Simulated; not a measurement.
```
Lattice dynamics of KMgH3 (model cell, started as cubic perovskite with Mg in th
1.0
     3.91297    0.00000    0.00000
     0.00000    3.91297    0.00000
     0.00000    0.00000    3.91297
K Mg H
1 1 3
Direct
  0.00000 0.00000 0.00000
  0.50000 0.50000 0.50000
  0.50000 0.50000 0.00000
  0.50000 0.00000 0.50000
  0.00000 0.50000 0.50000
# method: DFT LDA, scalar-relativistic, plane waves, PAW; PAW set soft_1
# program: unnamed code
# settings of one run: cutoff 420 eV, 8×8×8 k-mesh, 4×4×4 q-mesh, fixed occupations, PAW set soft 1
# cost: 5 runs, 5.8 min in all on 4 threads of Arm Neoverse V1, shared host (the runs of this entry)
# notes: The structure was built from a prototype and need not be the compound’s stable phase. The PAW files were made for PBE and serve the other functionals too. The starting cell was built on a prototype and not taken from a measurement, so the phase need not exist. With the macroscopic field of the longitudinal modes the top of the zone-centre spectrum lies at 1364 cm⁻¹, against 1270 cm⁻¹ without it. These are harmonic frequencies at zero temperature: anharmonic shifts, linewidths and thermal expansion are left out.
# space group after relaxation (within 0.01 Å): Pm-3m
# volume per atom: 12.0 Å³
# gap on the k-mesh: 2.34 eV
# highest optical mode at the zone centre (no LO-TO term): 1270 cm⁻¹
# top of the zone-centre spectrum with the field: 1364 cm⁻¹
# lowest optical zone-centre mode: 196 cm⁻¹
# mean high-frequency dielectric constant: 3.80
# mean static dielectric constant: 8.96
# largest Born charge (third of the trace): 1.84 e
# lowest mode on the q mesh (acoustic modes at Γ apart): 91.1 cm⁻¹
# highest frequency on the path or at a solved wavevector: 1460 cm⁻¹
# zero-point energy per atom: 111 meV
# heat capacity at 300 K: 14.3 J/(mol atoms K)
# vibrational entropy at 300 K: 14.2 J/(mol atoms K)
# Debye temperature (second moment): 1344 K
# imaginary modes on the 4×4×4 q mesh: none
```

[Logs are printed without paths, hosts, clocks, repeated set-up lines and the standing remarks that a program may print on its own settings, such as how far it seeks lower states.]

[Hosts, paths, dates, database ids (printed as entryN), source tags and the programs' standing remarks are cut or masked in the printed files.]
